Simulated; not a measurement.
# From PBE to G0W0: GaN (honeycomb monolayer)

How far does one-shot GW move the PBE gap of GaN (honeycomb monolayer)?

Method: PBE, then G0W0 on it, plane waves, PAW.

### Step 1. The starting structure

The cell holds 2 atoms: 1 Ga and 1 N. Its edges and angles: a = 3.207 Å, b = 3.207 Å, c = 23.200 Å, α = 90.0°, β = 90.0°, γ = 120.0°. Vacuum lies along c.

The structure was relaxed with PBE-D3(BJ). The runs that relaxed it are not among those shown. The Coulomb interaction is cut off across the vacuum.

### Step 2. The PBE band structure

The cheap functional maps the bands first; the places of the edges decide which points the dearer methods must see.

This step: DFT, PBE, plane waves, PAW; PAW set soft_1.

Input file input.yaml:

```yaml
crystal:
  lattice:
    - [3.2065914218, 0.0, 0.0]
    - [-1.6032957109, 2.7769896309, 0.0]
    - [0.0, 0.0, 23.2]
  atoms:
    - { symbol: Ga, position: [0.3333333333, 0.6666666667, 0.5] }
    - { symbol: "N", position: [0.6666666667, 0.3333333333, 0.5] }
  periodic: [true, true, false]
kpoints:
  mp_grid: { grid: [9, 9, 1] }
  band_path:
    path:
      - [0, 0, 0]
      - [0.5, 0, 0]
      - [0.3333333333333, 0.3333333333333, 0]
      - [0, 0, 0]
    npoints: 10
hamiltonian:
  xc: pbe
  pseudopotentials: { kind: paw, paw: { folder: soft_1 } }
scf:
  occupations: { method: fermi_dirac, width: 0.02 }
  n_extra_bands: 4
output:
  eigenvalues: true
  write_density: true
  write_potential: true
  elf: true
  volumetric_format: npy
```

Started as:

```sh
dft run input.yaml --threads 4 --pin off --max-ram 17510MiB --backend cpu --events-out ev --progress --plain --runs-dir out
```

Numbers of over 12 decimals in the logs are rounded to 6 here.

Log:

```text
scf.n_extra_bands = 4 over 9 filled bands (N_el = 18.0): the run solves 13 bands
Engine: dft, aarch64-unknown-linux-gnu
Pseudopotentials: kind: paw
Pseudopotential: Ga, paw, valence charge 13, recommended cutoff 420 eV (normal), soft_1/Ga.paw
Pseudopotential: N, paw, valence charge 5, recommended cutoff 420 eV (normal), soft_1/N.paw
Functional definition: PBE
  parameter kappa = 0.804
  parameter beta = 0.066725
  exchange = pbe_x(kappa = kappa, mu = beta*pi^2/3)
  correlation = pbe_c(beta = beta)
Crystal: 2 atoms, lattice volume = 206.588 Å³
Basis set: ecut = 420 eV, 4085 PW (Γ)
Bands: 13, of which v1, the nominal top of the filled ones, is band 9 counted from 1 (8 counted from 0)
Symmetry: 12 space group operations
Space group: P-6m2 (ITA 187), of the structure as read, at distance tolerance 5.9e-5 Å
k-points: 12 of 81 (time reversal used)
Non-local potential: Ga, projectors of the file, l = 0: 2, l = 1: 2, l = 2: 3, l = 3: 1
Non-local potential: N, projectors of the file, l = 0: 2, l = 1: 2, l = 2: 1
PAW form: soft (Blöchl's): semilocal exchange-correlation on the pseudo side does not see the compensation charge
PAW one-centre angular grid: Ga, 590 points (default); XC on 64 Gauss nodes
PAW one-centre angular grid: N, 110 points (default); XC on 64 Gauss nodes
Initial density: superposition of atomic densities (neutral atoms: chi_scale 0, normalization atom)
Initial wavefunctions: pseudopotential atomic-orbital guess
Functional: x = pbe(κ = 0.804, μ = 0.219515), c = pbe(β = 0.066725)
SCF iter   1: F=—  HF=-4170.036304 eV  |F-HF|=—  |Δ(HF+E_count)|=         —  Δρ=6.18e-2  dr2=1.02e1  ethr=3.10e-3  ⟨swp⟩=8.3  Hψ=1279  notcnv=0
preconditioner: auto → none  [insulator: Δε(μ)=4.347 eV  Ē_g=16.962 eV  σ=0.020 eV  W_gap=1.00  n_scr=12 (ndim 8)  ℏωp=11.0 eV  f_vac=0.785  D(μ)=0.00/eV (n_scr^D=0)  ε∞_Penn≈1.4]
SCF iter   2: F=—  HF=-4168.235744 eV  |F-HF|=—  |Δ(HF+E_count)|=    1.80e0  Δρ=4.73e-2  dr2=4.02e0  ethr=3.10e-3  ⟨swp⟩=4.2  Hψ=526  notcnv=0
SCF iter   3: F=—  HF=-4167.226125 eV  |F-HF|=—  |Δ(HF+E_count)|=    1.01e0  Δρ=9.69e-3  dr2=1.15e-1  ethr=3.10e-3  ⟨swp⟩=3.0  Hψ=454  notcnv=0
SCF iter   4: F=—  HF=-4167.228035 eV  |F-HF|=—  |Δ(HF+E_count)|=   1.91e-3  Δρ=3.92e-3  dr2=2.84e-2  ethr=6.42e-4  ⟨swp⟩=4.3  Hψ=416  notcnv=0
SCF iter   5: F=—  HF=-4167.213113 eV  |F-HF|=—  |Δ(HF+E_count)|=   1.49e-2  Δρ=1.33e-3  dr2=5.19e-3  ethr=1.58e-4  ⟨swp⟩=3.1  Hψ=366  notcnv=0
SCF iter   6: F=—  HF=-4167.211721 eV  |F-HF|=—  |Δ(HF+E_count)|=   1.39e-3  Δρ=6.66e-4  dr2=1.08e-3  ethr=2.89e-5  ⟨swp⟩=3.2  Hψ=274  notcnv=0
SCF iter   7: F=—  HF=-4167.211431 eV  |F-HF|=—  |Δ(HF+E_count)|=   2.90e-4  Δρ=1.37e-4  dr2=3.87e-5  ethr=5.99e-6  ⟨swp⟩=3.5  Hψ=349  notcnv=0
SCF iter   8: F=—  HF=-4167.211408 eV  |F-HF|=—  |Δ(HF+E_count)|=   2.29e-5  Δρ=1.72e-5  dr2=3.73e-7  ethr=2.15e-7  ⟨swp⟩=3.4  Hψ=309  notcnv=0
SCF iter   9: F=-4167.211408 eV  HF=-4167.211408 eV  |F-HF|=3.77e-8  |Δ(HF+E_count)|=   1.64e-7  Δρ=4.74e-6  dr2=4.20e-8  ethr=5.56e-10  ⟨swp⟩=6.2  Hψ=875  notcnv=0
SCF 1 converged in 9 iterations: F = -4167.211408 eV  dr2 = 4.20e-8
  greatest PAW one-centre occupation: 0.996 electrons in one spin orbital (limit 2), on the Ga atom at site 0 (counted from 0), in its partial waves of l = 2
NSCF: frozen V_eff on 31 k-points
WARN: The output density's exchange-correlation potential varies sharply where the density is thin. Do not read a vacuum level from v_tot or v_xc, or from such a field of the output density. On a cell that repeats whose density bears no net charge and no dipole along the vacuum's axis use v_es (v_loc + v_h of the components); under efield.dipole_correction with no amplitude use v_es + v_field, which holds any externa [...]
SCF converged after 9 iterations
Free energy (F): -4167.211408 eV
Harris-Foulkes:  -4167.211408 eV  (|F-HF|=3.77e-8)
Internal energy: -4167.211408 eV  (E = F + TS)
E sigma→0 (E₀):  -4167.211408 eV
Fermi energy:    -4.192019 eV
--- Per-component energies (eV) ---
  E_band       = -269.224779
  E_kinetic    = 238.440777
  E_local      = -18844.437116  (includes V_loc(G=0)·N_el)
  E_nonlocal   = -55.978670
  E_hartree    = 9477.067404
  E_xc         = -121.274076
  E_vxc        = -129.315216  (∫ρ·V_xc dr)
  E_paw        = -2122.313540  (= ΣΔE_a)
  E_vpaw       = -432.066885  (= ΣTr[D̂ρ^β])
  E_aug_tail   = 0.000673  (compensation charges beyond the density's cutoff)
  E_ewald      = 7261.283140
  E_smearing   = -0.000000  (= −TS)
  E_closure    = 0.000000  (closes the sum)
  Σ components = -4167.211408   (vs F -4167.211408, Δ=0.00e0)
--- Band table (eV; the first three rows and the last of 12) ---
  k-point 0: bands = [... 5 lower, -17.7452, -7.8756, -5.5781, -5.5781, -3.1057, -0.5216 (-0.5253°), -0.1329, 0.6283]
  k-point 1: bands = [... 5 lower, -17.6784, -7.6812, -6.5837, -5.8239, -2.3939, -0.3555 (-0.3580°), 0.1728, 0.8225]
  k-point 2: bands = [... 5 lower, -17.4604, -8.3486, -7.1358, -6.3935, -1.3502, 0.0024 (0.0020°), 0.9465, 1.3664]
  k-point 11: bands = [... 5 lower, -16.2070, -10.8450, -9.5479, -5.2922, -0.2078, 2.1296, 3.5938, 4.0741]
  ° read free of the cell's end (the report's vacuum.weakly_bound_levels)
```

Wall time 1.8 s (4 threads of Arm Neoverse V2, shared host); peak memory 0.4 GiB; 6.3 s of CPU time.

Numbers from this step:

| Property | Result |
| --- | --- |
| filled bands | 9 |
| gap | 2.186 eV |
| valence top at | K |
| conduction bottom at | Γ |
| least direct gap | 2.472 eV |
| cell height | 23.2 Å |
| thickness between outer atoms | 0 Å |
| ionisation potential (top face) | 5.292 eV |
| electron affinity (top face) | 3.106 eV |

The gap is indirect, with the least direct gap 0.29 eV higher.

Electronic bands along the path, in eV, zero at the top of the highest nominally filled band:

| point | band 6 | band 7 | band 8 | band 9 | band 10 | band 11 | band 12 | band 13 |
| --- | --- | --- | --- | --- | --- | --- | --- | --- |
| Γ | -12.45 | -2.58 | -0.29 | -0.29 | 2.19 | 4.77 | 5.16 | 5.92 |
| halfway | -12.09 | -3.51 | -1.67 | -1.26 | 4.19 | 5.36 | 6.47 | 6.84 |
| M | -11.28 | -6.08 | -2.08 | -0.34 | 4.78 | 5.27 | 8.27 | 9.25 |
| halfway | -11.11 | -5.87 | -3.16 | -0.19 | 4.93 | 6.45 | 8.54 | 9.24 |
| K | -10.91 | -5.55 | -4.26 | 0.00 | 5.08 | 7.42 | 8.89 | 9.37 |
| halfway | -11.94 | -3.89 | -1.92 | -1.40 | 4.77 | 5.41 | 6.97 | 7.16 |
| Γ | -12.45 | -2.58 | -0.29 | -0.29 | 2.19 | 4.77 | 5.16 | 5.92 |

The electronic bands as a text plot (rows in eV, shown from -8.0 to 5.9 only):

```
    5.6 |+  ++++  ++++         +++                ++++   ++++   +
    5.1 |+++++++++    ++++++++++++++++++++++++++++  +++++++++++++
    4.5 |         ++++
    3.9 |       ++                                    +++
    3.3 |     ++                                         ++
    2.7 |   ++                                             ++
    2.2 |+++                                                 ++++
    1.6 |
    1.0 |
    0.4 |
   -0.2 |***              *********************              ****
   -0.7 | ********    ****                     *****     *******
   -1.3 |   **    ****                              *****  **
   -1.9 |     ******  *********                     *******
   -2.5 |*********             ***                **     ********
   -3.1 |                         **           ***    ***
   -3.6 |         **                **       **     **
   -4.2 |           **                *******
   -4.8 |             **                          **
   -5.4 |               **            ************
   -6.0 |                 ************
   -6.5 |
   -7.1 |
   -7.7 |
         Γ                   M           K                      Γ
```

ELF in the ca plane at fractional y = 0.333, with atoms of N within 0.2 Å of it. It is the smooth field of the valence electrons, not physical close to the nuclei.

Ten even steps from '0' (0.00) to '9' (0.82), each cell a mean:
```
00000000000000000135788875310000000000000000
00000000000000001257996897531000000000000000
00000000000000001358972698531000000000000000
00000000000000001247997997521000000000000000
00000000000000000135678775310000000000000000
00000000000000000012333332100000000000000000
00000000000000000011222221100000000000000000
00000000000000000012333332100000000000000000
```
Columns run along c (16.0 Å, from fractional 0.16 to 0.84 of the cell), rows up along a (3.2 Å). Atoms in or near the plane, at fractional coordinates: N at (0.50, 0.67).

Valence density in the ca plane at fractional y = 0.333, with atoms of N within 0.2 Å of it. It is the smooth field of the valence electrons, not physical close to the nuclei.

Ten steps, logarithmic in the rise over the least value, from '0' (0.0 e/Å³) to '9' (3.4 e/Å³), each cell a mean:
```
00000000000000000013567653100000000000000000
00000000000000000014689864200000000000000000
00000000000000000024799974200000000000000000
00000000000000000013689864200000000000000000
00000000000000000013467653100000000000000000
00000000000000000012355542100000000000000000
00000000000000000012345432100000000000000000
00000000000000000012355542100000000000000000
```
Columns run along c (16.0 Å, from fractional 0.16 to 0.84 of the cell), rows up along a (3.2 Å). Atoms in or near the plane, at fractional coordinates: N at (0.50, 0.67).

(Continued in part 2 of 2.)

[Paths, hosts, dates, memory and timing lines, banners, echoed tables and standing remarks are left out of the program output.]

[Logs are printed without paths, hosts, clocks, repeated set-up lines and the standing remarks that a program may print on its own settings, such as how far it seeks lower states.]

[Runs of the session that timed out or met a known fault of the program may be left out.]

[Cells called generated may have been cut or substituted from an entry of the Crystallography Open Database or the Materials Project.]

[Hosts, paths, dates, database ids (printed as entryN), source tags and the programs' standing remarks are cut or masked in the printed files.]
